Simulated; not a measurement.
# Metal on semiconductor: SiC/MoS2/TaC, part 3 of 5

Wanted: barrier heights, local density of states and T(E) for SiC/MoS2/TaC. The semiconductor is SiC zinc blende(111), undoped, with its far face capped by hydrogen, and the metal is TaC rock salt(111), with MoS2 3R layers between them (two layers in the relaxed core). After relaxation the nearest pair at the metal is C–S at 2.93 Å, at a slant, too long for a bond. The common net has a side of 3.097 Å, which strains the semiconductor by +0.0 %, the layer between by -2.3 % and the metal by -2.2 %, against typed lattice constants near PBE's. The first steps treat the bulk crystals alone.

PBE+D3(BJ) DFT, plane waves, PAW files (the session's first sound run).

So far. Step 4 (Relaxation): The largest force component on a free atom ends at 0.017 eV/Å. The work functions of the outer faces are 2.02 and 6.93 eV.

## 5. The contact's transmission, atomic planes in the barrier 3, gap between the electrodes 7.79 Å

This step: PBE DFT, plane waves, PAW files; ballistic transmission by layer matching between semi-infinite leads.

System of this step: SiC/MoS2/TaC. The cell holds 32 atoms: 14 C, 7 Si, 2 S, 1 Mo, 7 Ta and 1 H. Its edges and angles: a = 3.097 Å, b = 3.097 Å, c = 55.250 Å, α = 90.0°, β = 90.0°, γ = 120.0°. Regions: left electrode, 14 atoms (7 C and 7 Si); barrier, 3 atoms (2 S and 1 Mo); right electrode, 14 atoms (7 C and 7 Ta). Vacuum lies along c.

The semiconductor is one lead and the metal the other. The lead's open channels mark its band edges against the Fermi level.

The input, input.yaml:

```yaml
crystal:
  lattice:
    - [3.097, 0.0, 0.0]
    - [-1.5485, 2.6820806755, 0.0]
    - [0.0, 0.0, 55.2503450614]
  atoms:
    - { symbol: C, position: [0.66666667, 0.33333333, 0.1466054192] }
    - { symbol: Si, position: [0.0, 0.0, 0.1578746418] }
    - { symbol: C, position: [0.0, 0.0, 0.1919871498] }
    - { symbol: Si, position: [0.33333333, 0.66666667, 0.2032563724] }
    - { symbol: C, position: [0.33333333, 0.66666667, 0.2373688804] }
    - { symbol: Si, position: [0.66666667, 0.33333333, 0.248638103] }
    - { symbol: C, position: [0.66666667, 0.33333333, 0.282750611] }
    - { symbol: Si, position: [0.0, 0.0, 0.2940198336] }
    - { symbol: C, position: [0.0, 0.0, 0.3281323416] }
    - { symbol: Si, position: [0.33333333, 0.66666667, 0.3394015642] }
    - { symbol: C, position: [0.33333333, 0.66666667, 0.3735140722] }
    - { symbol: Si, position: [0.66666667, 0.33333333, 0.3847832948] }
    - { symbol: C, position: [0.66666667, 0.33333333, 0.4193635599] }
    - { symbol: Si, position: [0.0, 0.0, 0.4296922558] }
    - { symbol: S, position: [0.0, 0.0, 0.4699422814] }
    - { symbol: Mo, position: [0.66666667, 0.33333333, 0.499781] }
    - { symbol: S, position: [0.0, 0.0, 0.528628965] }
    - { symbol: C, position: [0.33333333, 0.66666667, 0.5707496029] }
    - { symbol: Ta, position: [0.66666667, 0.33333333, 0.5907136498] }
    - { symbol: C, position: [0.0, 0.0, 0.6151190265] }
    - { symbol: Ta, position: [0.33333333, 0.66666667, 0.638590384] }
    - { symbol: C, position: [0.66666667, 0.33333333, 0.6620617415] }
    - { symbol: Ta, position: [0.0, 0.0, 0.6855330989] }
    - { symbol: C, position: [0.33333333, 0.66666667, 0.7090044564] }
    - { symbol: Ta, position: [0.66666667, 0.33333333, 0.7324758139] }
    - { symbol: C, position: [0.0, 0.0, 0.7559471713] }
    - { symbol: Ta, position: [0.33333333, 0.66666667, 0.7794185288] }
    - { symbol: C, position: [0.66666667, 0.33333333, 0.8028898863] }
    - { symbol: Ta, position: [0.0, 0.0, 0.8263612438] }
    - { symbol: C, position: [0.33333333, 0.66666667, 0.8498326012] }
    - { symbol: Ta, position: [0.66666667, 0.33333333, 0.8733039587] }
    - { symbol: H, position: [0.66666667, 0.33333333, 0.1266960413] }
kpoints:
  mp_grid: { grid: [12, 12, 1] }
scf:
  occupations: { method: fermi_dirac, width: 0.1 }
  max_iter: 150
hamiltonian:
  xc: pbe
efield:
  axis: 3
  dipole_correction: true
output:
  transmission:
    kmesh: [18, 18]
    e_range: [-2.5, 2.5]
    de: 0.05
    leads: [[5, 7], [24, 26]]
  dos: { projected: true, e_range: [-6, 5], de: 0.05 }
  write_potential: true
  write_density: true
  volumetric_format: npy
  elf: true
```

Run with:

```bash
dft run input.yaml --threads 4 --pin off --max-ram 16384MiB --backend cpu --events-out ev --progress --plain --runs-dir out
```

Numbers of over 12 decimals in the logs are rounded to 6 here.

What it wrote:

```text
[...]
Crystal: 32 atoms, lattice volume = 458.932 Å³
Basis set: ecut = 420 eV, 8909 PW (Γ)
Bands: 133, of which v1, the nominal top of the filled ones, is band 101 counted from 1 (100 counted from 0)
Symmetry: 6 space group operations
[...]
k-points: 19 of 144 (time reversal used)
[...]
SCF iter   1: F=—  HF=-84274.392855 eV  |F-HF|=—  |Δ(HF+E_count)|=         —  Δρ=1.41e-2  dr2=1.53e2  ethr=1.77e-3  p=-0.172 e·Å  D=-6.78e-2 V/Å  ΔV_dip=3.75 eV  dr2_dipole=1.37e2  V_vac-E_F(+/−)=5.50/1.77 eV  ⟨swp⟩=9.1  Hψ=13695  notcnv=0  defer=35
[...]
SCF iter  12: F=-84273.732502 eV  HF=-84273.732502 eV  |F-HF|=6.82e-8  |Δ(HF+E_count)|=   8.86e-9  Δρ=1.81e-6  dr2=8.01e-8  ethr=4.95e-11  p=-0.095 e·Å  D=-3.76e-2 V/Å  ΔV_dip=2.08 eV  dr2_dipole=4.52e-11  V_vac-E_F(+/−)=4.83/2.77 eV  ⟨swp⟩=15.7  Hψ=9832  notcnv=0
WARN: efield: at this solve's end the planar-averaged density reaches 9.21e-4 e/Å³ inside the ramp window [0.9319, 0.0681] (bound 1e-5 e/Å³); the window's nearer edge stands 3.24 Å from this solve's nearest atom along the axis. Its work functions, free energy, forces, stress, dipole, levels and responses can be off, and this figure does not tell by how much. The cell may have no vacuum along `efield.axis`. A short vacuum, a low `basis.ecutwfc` or `basis.ecutrho_ratio` and negative occupations (`scf.occupations.method`) can put density there. See the manual's quickstart, § The vacuum guard
SCF 1 converged in 12 iterations: F = -84273.732502 eV  dr2 = 8.01e-8
[...]
transmission: 186 of 1850 steps passed
transmission: 370 of 1850 steps passed
[...]
transmission: 1850 of 1850 steps passed
WARN: The output density's exchange-correlation potential varies sharply where the density is thin. Do not read a vacuum level from v_tot or v_xc, or from such a field of the output density. On a cell that repeats whose density bears no net charge and no dipole along the vacuum's axis use v_es (v_loc + v_h of the components); under efield.dipole_correction with no amplitude use v_es + v_field, which holds any externa [...]
SCF converged after 12 iterations
Free energy (F): -84273.732502 eV
[...]
Internal energy: -84273.465045 eV  (E = F + TS)
E sigma→0 (E₀):  -84273.598773 eV
Entropy (-TS):   -0.267457 eV (-8.358 meV/atom)
Fermi energy:    10.728541 eV
Dipole field:    D = -0.037565 V/Å  (p = -0.095274 e·Å, saw-weighted, corrected)
Work function:   Φ+ = 4.8302 eV (in doubt: plateau slope 1.0e-1 eV/Å)   Φ− = 2.7689 eV
[...]
Vacuum region:   at the solve's end the planar-averaged density reaches 9.21e-4 e/Å³ inside the ramp window [0.9319, 0.0681] (bound 1e-5 e/Å³)
[...]
--- Band table (eV; the first three rows and the last of 19) ---
  k-point 0: bands = [... 97 lower, 10.0914, 10.3633, 10.3633, 10.5959, 10.6052, 10.6052, 11.0963, 11.0963, ... 28 higher]
  k-point 1: bands = [... 97 lower, 9.7573, 10.0423, 10.1416, 10.4403, 10.8493, 10.8748, 11.2693, 11.3096, ... 28 higher]
  k-point 2: bands = [... 97 lower, 9.6199, 9.6564, 10.0635, 10.5033, 10.6396, 10.9445, 11.0888, 11.2391, ... 28 higher]
  k-point 18: bands = [... 97 lower, 10.0515, 10.3560, 10.9967, 11.4501, 11.5498, 11.6942, 11.6944, 11.7687, ... 28 higher]
--- Transmission ---
  basis      : 73 plane waves across, 50 finite elements along
  points     : 37, standing for a mesh of 18 x 18
  energies   : 101 from -2.500000 to 2.500000 eV about the Fermi level, 0.050000 eV apart; the leads are filled to 0.000000 eV, and channels, transmission and decay are at 0.000000 eV
  crystal 0  : C1Si1, at the sites [5, 7], period 2.5074 Å, over 15.04 Å; its Hamiltonian steps by up to 148.2 meV: too much for a lead, lay more layers or, if its atoms are ordered, name the step of that order
    offset         : up to 0.0000 Å between an atom of the period and one for which it stands
    channels       : 2.777778e-2 a spin
    conductance    : none, the energies end too early or step too widely for 300 K: set another output.transmission.e_range or a lower de, or, where they end at an eighth of basis.ecutwfc, a higher one
    slowest decay  : 0.0756 /Å at (0.4444, 0.0556)
  crystal 1  : Ta1C1, at the sites [24, 26], period 2.5936 Å, over 15.56 Å; its Hamiltonian steps by up to 24.3 meV
[...]
channels       : 1.240741e0 a spin
[...]
slowest decay  : 0.2973 /Å at (0.3333, 0.3333)
  junction   : crystal 0 to crystal 1, 16.88 to 40.35 Å
    transmission   : 1.340209e-3 a spin
[...]
```

Run time: 2.2 min. Hardware: 4 threads of Arm Neoverse V2, shared host; peak memory 2.4 GiB.

Reading the cycles: dr2 is the Hartree energy of the density residual (eV), the measure of convergence; HF is the Harris–Foulkes estimate of the energy, which meets the free energy F at convergence.

This step gave:

| Property | Result |
| --- | --- |
| free energy | -84273.7325 eV |
| Fermi energy | 10.73 eV |
| level to which the leads are filled | 0 eV from the Fermi level |
| transmission at the Fermi level (a spin, zone mean) | 0.001340 |
| channels of the lower lead | 0.02778 |
| channels of the upper lead | 1.241 |
| potential step in the lower lead | 148.2 meV |
| potential step in the upper lead | 24.3 meV |

One spin. The transmission, zone mean by energy, zero at the Fermi level:

```csv
energy (eV),"transmission, zone mean"
-2.50,0.0185
-2.35,0.0119
-2.15,0.00436
-2.00,0.00179
-1.80,8.5e-4
-1.65,5.0e-4
-1.45,0
-1.30,0
-1.10,0
-0.95,0
-0.80,0
-0.60,0
-0.45,0
-0.25,0
-0.10,4.2e-4
0.00,0.00134
0.10,0.00301
0.25,0.00487
0.45,0.0161
0.60,0.0367
0.65,0.0654
0.80,0.0224
0.95,0.0196
1.10,0.0192
1.30,0.0320
1.45,0.0913
1.65,0.0959
1.80,0.186
1.90,0.208
2.00,0.191
2.15,0.145
2.35,0.274
2.40,0.320
2.50,0.244
```

One spin. Open channels, zone mean against energy, zero at the Fermi level:

```csv
energy (eV),lower lead,upper lead
-2.400,0.861,0.407
-2.200,0.620,0.315
-2.000,0.435,0.389
-1.800,0.287,0.417
-1.600,0.120,0.645
-1.400,0,0.627
-1.200,0,0.824
-1.000,0,0.880
-0.800,0,0.972
-0.600,0,1.06
-0.400,0,1.07
-0.200,0,1.13
0.000,0.0278,1.24
0.200,0.0648,1.33
0.400,0.120,1.37
0.600,0.139,1.46
0.800,0.213,1.54
1.000,0.306,1.67
1.200,0.306,1.77
1.400,0.343,1.80
1.600,0.472,1.67
1.800,0.528,1.84
2.000,0.602,2.08
2.200,0.639,2.15
2.400,0.806,2.28
```

Transmission over k1 and k2. At 0.0000 eV from the Fermi level.

Ten even steps from '0' (0.0000) to '9' (0.0650):
```
060000000600000000
000000000000000000
000000000000000000
000000000000000000
000000000000000000
000000000000000000
000000000000000000
000000000000000000
960000000000000006
000000000000000000
000000000000000000
000000000000000000
000000000000000000
000000000000000000
000000000000000000
000000000000000000
000000000600000006
900000000900000000
```
Columns: k1 (b1) from -0.5 to 0.444; rows upwards: k2 (b2) from -0.5 to 0.444.

Projected DOS an atom over height of the atomic layer and energy from the Fermi level. Layers: H C Si C Si C Si C Si C Si C Si C Si S Mo S C Ta C Ta C Ta C Ta C Ta C Ta C Ta; projections on atoms miss part of the total, and the computed bands can run out at the top of the range; a column is the mean of 2 neighbouring layers, the last of those left over.

Values in states/eV, 22 rows by 16 columns, each cell a mean:
```
0.05 0.08 0.06 0.06 0.06 0.08 0.10 0.08 0.07 0.35 0.16 0.15 0.16 0.15 0.12 0.11
0.17 0.29 0.24 0.24 0.22 0.27 0.26 0.18 0.08 0.57 0.79 0.79 0.78 0.71 0.51 0.31
0.20 0.31 0.29 0.27 0.28 0.28 0.38 0.50 0.37 0.56 0.89 0.91 0.89 0.94 1.06 0.92
0.16 0.26 0.32 0.37 0.33 0.27 0.34 0.43 0.27 0.68 0.76 0.77 0.84 0.78 0.85 0.65
0.15 0.18 0.17 0.16 0.20 0.23 0.27 0.33 0.57 0.71 0.74 0.73 0.67 0.75 0.92 0.74
0.09 0.11 0.13 0.14 0.13 0.13 0.17 0.28 1.11 0.35 0.52 0.63 0.67 0.62 0.67 1.09
0.02 0.07 0.10 0.09 0.12 0.15 0.18 0.27 1.05 0.31 0.43 0.48 0.47 0.45 0.48 0.71
0.01 0.05 0.09 0.08 0.08 0.08 0.10 0.24 1.01 0.27 0.40 0.48 0.42 0.43 0.38 0.55
0.01 0.03 0.05 0.06 0.06 0.09 0.14 0.47 0.99 0.18 0.39 0.32 0.35 0.38 0.30 0.36
0.00 0.00 0.01 0.01 0.02 0.06 0.13 0.40 0.67 0.22 0.36 0.31 0.36 0.38 0.23 0.49
0.00 0.00 0.00 0.01 0.01 0.03 0.07 0.15 0.29 0.62 0.30 0.27 0.27 0.30 0.19 0.93
0.00 0.00 0.00 0.00 0.00 0.00 0.00 0.01 0.09 0.92 0.33 0.29 0.27 0.20 0.24 0.77
0.02 0.01 0.01 0.00 0.00 0.00 0.00 0.03 0.29 1.08 0.25 0.22 0.21 0.18 0.26 0.55
0.18 0.12 0.12 0.11 0.07 0.02 0.01 0.06 0.69 0.50 0.14 0.15 0.19 0.26 0.36 0.48
0.24 0.30 0.35 0.34 0.28 0.14 0.04 0.12 0.65 0.21 0.11 0.13 0.15 0.15 0.13 0.09
0.33 0.52 0.55 0.51 0.44 0.33 0.13 0.22 0.99 0.71 0.24 0.23 0.17 0.14 0.16 0.15
0.35 0.59 0.53 0.50 0.59 0.50 0.25 0.23 0.78 0.30 0.28 0.25 0.23 0.22 0.24 0.26
0.31 0.63 0.48 0.54 0.54 0.59 0.43 0.43 0.85 0.50 0.64 0.37 0.42 0.44 0.43 0.66
0.33 0.59 0.51 0.56 0.51 0.57 0.52 0.52 0.86 0.54 1.13 0.65 0.62 0.60 0.72 0.95
0.34 0.50 0.57 0.53 0.56 0.56 0.60 0.51 0.92 0.39 1.26 1.54 1.37 1.37 1.36 0.94
0.35 0.34 0.38 0.35 0.39 0.45 0.58 0.47 0.59 0.27 0.74 1.03 1.29 1.27 1.03 0.54
0.37 0.31 0.36 0.36 0.37 0.39 0.54 0.42 0.57 0.18 0.38 0.36 0.32 0.34 0.44 0.43
```
Columns: height of the atomic layer (Å) from 7.55 to 47.6 (not evenly spaced); rows upwards: energy from the Fermi level (eV) from -6 to 5.

ELF in the ca plane at fractional y = 0.333, with atoms of C and Si and Mo and Ta and H within 0.2 Å of it. It is the smooth field of the valence electrons, not physical close to the nuclei.

Values in units of 1e-1, 5 rows by 16 columns, each cell a mean:
```
0.0 0.0 0.0 0.0 0.0 1.5 7.5 7.3 7.7 2.8 2.6 2.8 2.5 5.7 5.0 7.1
0.0 0.0 0.0 0.0 0.0 3.4 9.7 8.4 3.9 2.4 0.4 0.7 1.5 2.5 6.2 4.5
0.0 0.0 0.0 0.0 0.0 1.6 7.5 7.3 7.6 2.7 2.5 2.8 2.5 5.5 5.0 7.0
0.0 0.0 0.0 0.0 0.0 0.1 0.9 2.5 5.9 3.5 7.1 6.5 4.0 7.0 2.7 4.3
0.0 0.0 0.0 0.0 0.0 0.1 0.7 2.3 5.8 3.5 7.2 6.6 4.0 7.0 2.6 4.2
```
Columns run along c (16.0 Å, from fractional 0.00 to 0.29 of the cell), rows up along a (3.1 Å). Atoms in or near the plane, at fractional coordinates: C at (0.15, 0.67), Si at (0.25, 0.67), C at (0.28, 0.67), H at (0.13, 0.67).

Electrostatic potential energy in the ca plane at fractional y = 0.333, with atoms of C and Si and Mo and Ta and H within 0.2 Å of it. With pseudopotentials it is smooth inside the atoms' cores, unlike the true potential.

Ten even steps from '0' (-43 eV) to '9' (15 eV), each cell a mean:
```
99999999999999999999987889999998999875568987
99999999999999999986741379999999999740027721
99999999999999999961410069999999999720016600
99999999999999999987751489999999999841037731
99999999999999999999988889999988899986678988
99999999999999999999998878999877899988899998
99999999999999999999998777898877899989999998
99999999999999999999998888999888899988889998
```
Columns run along c (16.0 Å, from fractional 0.00 to 0.29 of the cell; values clipped at the 3rd and 97th percentile), rows up along a (3.1 Å). Atoms in or near the plane, at fractional coordinates: C at (0.15, 0.67), Si at (0.25, 0.67), C at (0.28, 0.67), H at (0.13, 0.67).

Valence density in the ca plane at fractional y = 0.333, with atoms of C and Si and Mo and Ta and H within 0.2 Å of it. It is the smooth field of the valence electrons, not physical close to the nuclei.

Ten steps, logarithmic in the rise over the least value, from '0' (0.0 e/Å³) to '9' (6.5 e/Å³), each cell a mean:
```
22123443334555421123334677543321012346765333
11113332345676531012236899743210001368987422
10012311356776531001237999852100001379897422
11113333345666531012236899743210012368986422
32223444333455421123334676543321012346764333
43233443212334322234443333344432123444333444
43333443211233322334543333344442123444333444
43223443222344322234443344444432123444433444
```
Columns run along c (16.0 Å, from fractional 0.34 to 0.63 of the cell), rows up along a (3.1 Å). Atoms in or near the plane, at fractional coordinates: Si at (0.38, 0.67), C at (0.42, 0.67), Mo at (0.50, 0.67), Ta at (0.59, 0.67).

The semiconductor's channels close between -1.50 and -0.15 eV. In the worse lead the potential repeats within 148 meV, which the program flags as too much for a lead, so a field runs through the lead, as a polar stacking gives, or the lead is short. At one or more of this run's solves the program warned of density in the dipole ramp over its bound, where dipole, forces and levels can be off.

(Part 3 of 5 ends here.)

[Logs are printed without paths, hosts, clocks, repeated set-up lines and the standing remarks that a program may print on its own settings, such as how far it seeks lower states.]

[Hosts, paths, dates, database ids (printed as entryN), source tags and the programs' standing remarks are cut or masked in the printed files.]
